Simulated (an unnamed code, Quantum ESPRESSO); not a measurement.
# Be (P6_3/mmc): electron–phonon coupling with Quantum ESPRESSO

Aim: mode couplings and λ of Be (P6_3/mmc) by double-delta sums in Quantum ESPRESSO. The first relaxation steps of the session are not shown, so no cell shown is the starting entry, unless a step says so.

Main program and level: the unnamed code and Quantum ESPRESSO 7.5; DFT PBE, scalar-relativistic, plane waves, PAW, in the first sound run; inputs show where later runs differ.

## Step 1: The cell after earlier relaxation steps

The structure is hexagonal, space group P6_3/mmc (No. 194). The conventional cell has a = 2.259 Å, b = 2.259 Å, c = 3.576 Å, α = 90.00°, β = 90.00°, γ = 120.00°. Be has 12 Be at 2.21 to 2.26 Å nearest.

As a file:

```cif
data_structure
_symmetry_space_group_name_H-M 'P 1'
_symmetry_Int_Tables_number 1
_cell_length_a 2.2590
_cell_length_b 2.2590
_cell_length_c 3.5758
_cell_angle_alpha 90.000
_cell_angle_beta 90.000
_cell_angle_gamma 120.000
_cell_volume 15.80
loop_
_atom_site_label
_atom_site_type_symbol
_atom_site_fract_x
_atom_site_fract_y
_atom_site_fract_z
_atom_site_occupancy
Be1 Be 0.33333 0.66667 0.25000 1
Be2 Be 0.66667 0.33333 0.75000 1
```

## Step 2: Tight relaxation

Phonons are second derivatives about the minimum, so the remaining forces must be small: the thresholds are tightened. Earlier relaxation steps are not shown.

input.yaml reads:

```yaml
crystal:
  lattice:
    - [2.258964438, 0.0, 0.0]
    - [-1.129482219, 1.9563205895, 0.0]
    - [0.0, 0.0, 3.5758249225]
  atoms:
    - { symbol: Be, position: [0.3333333333, 0.6666666667, 0.25] }
    - { symbol: Be, position: [0.6666666667, 0.3333333333, 0.75] }
kpoints:
  mp_grid: { grid: [15, 15, 8] }
hamiltonian:
  xc: pbe
scf:
  occupations: { method: methfessel_paxton, width: 0.2 }
output:
  forces: true
  stress: true
  eigenvalues: true
relax:
  adjacent_minimum: "off"
  f_tol: 0.001
  max_steps: 60
  cell: { stress_tol: 0.01 }
```

On the command line:

```
dft run input.yaml --threads 4 --pin off --max-ram 8192MiB --backend cpu --events-out ev --progress --plain --runs-dir out
```

Numbers of over 12 decimals in the logs are rounded to 6 here.

Log:

```text
[the first part of the log is left out]
  E_hartree    = 0.080249
  E_xc         = -39.609766
  E_vxc        = -41.671357  (∫ρ·V_xc dr)
  E_paw        = -119.147938  (= ΣΔE_a)
  E_vpaw       = -2.852029  (= ΣTr[D̂ρ^β])
  E_aug_tail   = -0.000001  (compensation charges beyond the density's cutoff)
  E_ewald      = -83.512384
  E_smearing   = 0.000796  (= −TS)
  E_closure    = 0.000000  (closes the sum)
  Σ components = -185.526972   (vs F -185.526972, Δ=0.00e0)
--- Forces (eV/Å), atoms counted from 1 ---
  atom   1  Be    -0.00000000     0.00000000     0.00000000
  atom   2  Be    -0.00000000    -0.00000000    -0.00000000
  max |Σ_I F_I| component: 1.48e-16 eV/Å
--- Stress (GPa, compression-positive) ---
       -0.007922       0.000000       0.000000
        0.000000      -0.007922      -0.000000
        0.000000      -0.000000      -0.006291
  P = ⅓ Tr σ = -0.0074 GPa (-0.074 kbar)
--- Band table (eV; the first three rows and the last of 135) ---
  k-point 0: bands = ["-3.2199", "3.6389", "9.1542", "24.2405", "24.2405", "27.0654"]
  k-point 1: bands = ["-3.0853", "2.9025", "10.2040", "24.3620", "24.3620", "27.0189"]
  k-point 2: bands = ["-2.6817", "1.5007", "12.5378", "24.7124", "24.7124", "25.3355"]
  k-point 134: bands = ["7.0282", "7.0282", "8.5023", "8.5023", "14.4588", "14.4588"]
--- Relaxed structure (2 steps of the walk, 2 accepted, 1 SCFs on fresh bases) ---
  F+E_penalty+E_count = -185.52697234 eV   max|allowed force component| = 3.978e-16 eV/Å   (the final SCF, on the basis selected at the relaxed cell)
  cell:  # Å, volume = 15.8013 Å³
    - [2.258834, 0.0, 0]
    - [-1.129417, 1.956207, 0]
    - [0, 0, 3.575962]
  atoms:
    - { symbol: Be, position: [0.333333, 0.666667, 0.25] }
    - { symbol: Be, position: [0.666667, 0.333333, 0.750000] }
```

Run time: 0.94 s. Hardware: 4 threads of Arm Neoverse V2, shared host; peak memory 0.27 GiB.

Little changed from the start: no atom moved by 0.005 Å and no cell edge by 0.1 %.

This step gave:

| Item | Value |
| --- | --- |
| pressure | -0.007378 GPa |
| volume per atom | 7.901 Å³ |
| metallic on mesh | yes |
| gap on the k-mesh | 0 eV |

The largest force is now zero by symmetry and the largest stress component 0.0079 GPa.

## Step 3: Ground state with pw.x

ph.x needs a tightly converged ground state on the same k mesh; the cell is that of the step before.

This step: DFT PBE, scalar-relativistic, plane waves, GBRV ultrasoft pseudopotentials (Quantum ESPRESSO 7.5).

pw.in reads:

```
&control
   calculation = 'scf'
   prefix = 'x'
   outdir = './tmp'
   pseudo_dir = './pseudo'
   tprnfor = .true.
   tstress = .true.
/
&system
   ibrav = 4
   celldm(1) = 4.26857693
   celldm(3) = 1.58310102
   nat = 2
   ntyp = 1
   ecutwfc = 52.0
   ecutrho = 416.0
   occupations = 'smearing'
   smearing = 'fd'
   degauss = 0.00734986
   nbnd = 13
/
&electrons
   conv_thr = 1.0d-11
   mixing_beta = 0.5
/
ATOMIC_SPECIES
 Be      9.0122  Be.upf
ATOMIC_POSITIONS crystal
 Be     0.333333333   0.666666667   0.250000000
 Be     0.666666667   0.333333333   0.750000000
K_POINTS automatic
 15 15 8 0 0 0
```

On the command line:

```
OMP_NUM_THREADS=1 mpirun -n 4 pw.x -nk 4 -in pw.in > pw.x.log
```

Log:

```text
Program PWSCF v.7.5

     This program is part of the open-source Quantum ESPRESSO suite
     for quantum simulation of materials; please cite
         "P. Giannozzi et al., J. Phys.:Condens. Matter 21 395502 (2009);
         "P. Giannozzi et al., J. Phys.:Condens. Matter 29 465901 (2017);
         "P. Giannozzi et al., J. Chem. Phys. 152 154105 (2020);
     in publications or presentations arising from this work. More details at

     G-vector sticks info
     --------------------
     sticks:   dense  smooth     PW     G-vecs:    dense   smooth      PW
     Sum         511     253     85                15289     5431    1085

     Using Slab Decomposition

     bravais-lattice index     =            4
     lattice parameter (alat)  =       4.2686  a.u.
     unit-cell volume          =     106.6323 (a.u.)^3
     number of atoms/cell      =            2
     number of atomic types    =            1
     number of electrons       =         8.00
     number of Kohn-Sham states=           13
     kinetic-energy cutoff     =      52.0000  Ry
     charge density cutoff     =     416.0000  Ry
     scf convergence threshold =      1.0E-11
     mixing beta               =       0.5000
     number of iterations used =            8  plain     mixing
     Exchange-correlation=  SLA  PW   PBX  PBC
                           (   1   4   3   4   0   0   0)

     celldm(1)=   4.268577  celldm(2)=   0.000000  celldm(3)=   1.583101
     celldm(4)=   0.000000  celldm(5)=   0.000000  celldm(6)=   0.000000

     crystal axes: (cart. coord. in units of alat)
               a(1) = (   1.000000   0.000000   0.000000 )
               a(2) = (  -0.500000   0.866025   0.000000 )
               a(3) = (   0.000000   0.000000   1.583101 )

     reciprocal axes: (cart. coord. in units 2 pi/alat)
               b(1) = (  1.000000  0.577350 -0.000000 )
               b(2) = (  0.000000  1.154701  0.000000 )
               b(3) = (  0.000000 -0.000000  0.631672 )

     PseudoPot. # 1 for Be read from file:
     ./pseudo/Be.upf
     Pseudo is Ultrasoft, Zval =  4.0
     Using radial grid of  769 points,  6 beta functions with:
                l(1) =   0
                l(2) =   0
                l(3) =   0
                l(4) =   1
                l(5) =   1
                l(6) =   2
     Q(r) pseudized with 10 coefficients,  rinner =    1.000   1.000   1.000
                                                       1.000   1.000

     atomic species   valence    mass     pseudopotential
     Be                4.00     9.01220     Be( 1.00)

     24 Sym. Ops., with inversion, found (12 have fractional translation)

   Cartesian axes

     site n.     atom                  positions (alat units)
         1        Be     tau(   1) = (  -0.0000000   0.5773503   0.3957753  )
         2        Be     tau(   2) = (   0.5000000   0.2886751   1.1873258  )

     number of k points=   135  Fermi-Dirac smearing, width (Ry)=  0.0073

     Number of k-points >= 100: set verbosity='high' to print them.

     Dense  grid:    15289 G-vectors     FFT dimensions: (  27,  27,  48)

     Smooth grid:     5431 G-vectors     FFT dimensions: (  20,  20,  32)

     Initial potential from superposition of free atoms

     starting charge       7.9997, renormalised to       8.0000
     Starting wfcs are   10 randomized atomic wfcs +    3 random wfcs

     Self-consistent Calculation

     iteration #  1     ecut=    52.00 Ry     beta= 0.50
     Davidson diagonalization with overlap
     ethr =  1.00E-02,  avg # of iterations =  5.1

     Threshold (ethr) on eigenvalues was too large:
     Diagonalizing with lowered threshold

     Davidson diagonalization with overlap
     ethr =  2.71E-05,  avg # of iterations =  4.2

     total energy              =     -56.49313041 Ry
     estimated scf accuracy    <       0.00215485 Ry

     iteration #  2     ecut=    52.00 Ry     beta= 0.50
     Davidson diagonalization with overlap
     ethr =  2.69E-05,  avg # of iterations =  1.1

     total energy              =     -56.49307009 Ry
     estimated scf accuracy    <       0.00047319 Ry

     iteration #  3     ecut=    52.00 Ry     beta= 0.50
     Davidson diagonalization with overlap
     ethr =  5.91E-06,  avg # of iterations =  1.1

     total energy              =     -56.49308022 Ry
     estimated scf accuracy    <       0.00000035 Ry

     iteration #  4     ecut=    52.00 Ry     beta= 0.50
     Davidson diagonalization with overlap
     ethr =  4.43E-09,  avg # of iterations =  2.8

     total energy              =     -56.49308047 Ry
     estimated scf accuracy    <          4.0E-09 Ry

     iteration #  5     ecut=    52.00 Ry     beta= 0.50
     Davidson diagonalization with overlap
     ethr =  4.96E-11,  avg # of iterations =  2.7

     total energy              =     -56.49308047 Ry
     estimated scf accuracy    <          9.7E-11 Ry

     iteration #  6     ecut=    52.00 Ry     beta= 0.50
     Davidson diagonalization with overlap
     ethr =  1.21E-12,  avg # of iterations =  1.7

     End of self-consistent calculation

     Number of k-points >= 100: set verbosity='high' to print the bands.

     the Fermi energy is     9.0037 ev

!    total energy              =     -56.49308047 Ry
     estimated scf accuracy    <          6.6E-12 Ry
     smearing contrib. (-TS)   =      -0.00031321 Ry
     internal energy E=F+TS    =     -56.49276726 Ry

     The total energy is F=E-TS. E is the sum of the following terms:
     one-electron contribution =     -30.94092653 Ry
     hartree contribution      =       9.20729864 Ry
     xc contribution           =     -10.20695139 Ry
     ewald contribution        =     -24.55218798 Ry

     convergence has been achieved in   6 iterations

     Forces acting on atoms (cartesian axes, Ry/au):

     atom    1 type  1   force =     0.00000000    0.00000000    0.00000000
     atom    2 type  1   force =     0.00000000    0.00000000    0.00000000

     Total force =     0.000000     Total SCF correction =     0.000000

     Computing stress (Cartesian axis) and pressure

          total   stress  (Ry/bohr**3)                   (kbar)     P=        5.92
   0.00005246  -0.00000000   0.00000000            7.72       -0.00        0.00
   0.00000000   0.00005246   0.00000000            0.00        7.72        0.00
   0.00000000   0.00000000   0.00001587            0.00        0.00        2.33

     Writing all to output data dir ./tmp/x.save/ :
     XML data file, charge density, pseudopotentials, collected wavefunctions

   JOB DONE.
```

This step gave:

```yaml
pressure: 0.5923 GPa
```

With these potentials, mesh and smearing the cell is at 0.59 GPa.

(Part 1 of 5 ends here.)

[Logs are printed without paths, hosts, clocks, repeated set-up lines and the standing remarks that a program may print on its own settings, such as how far it seeks lower states.]

[Hosts, paths, dates, database ids (printed as entryN), source tags and the programs' standing remarks are cut or masked in the printed files.]
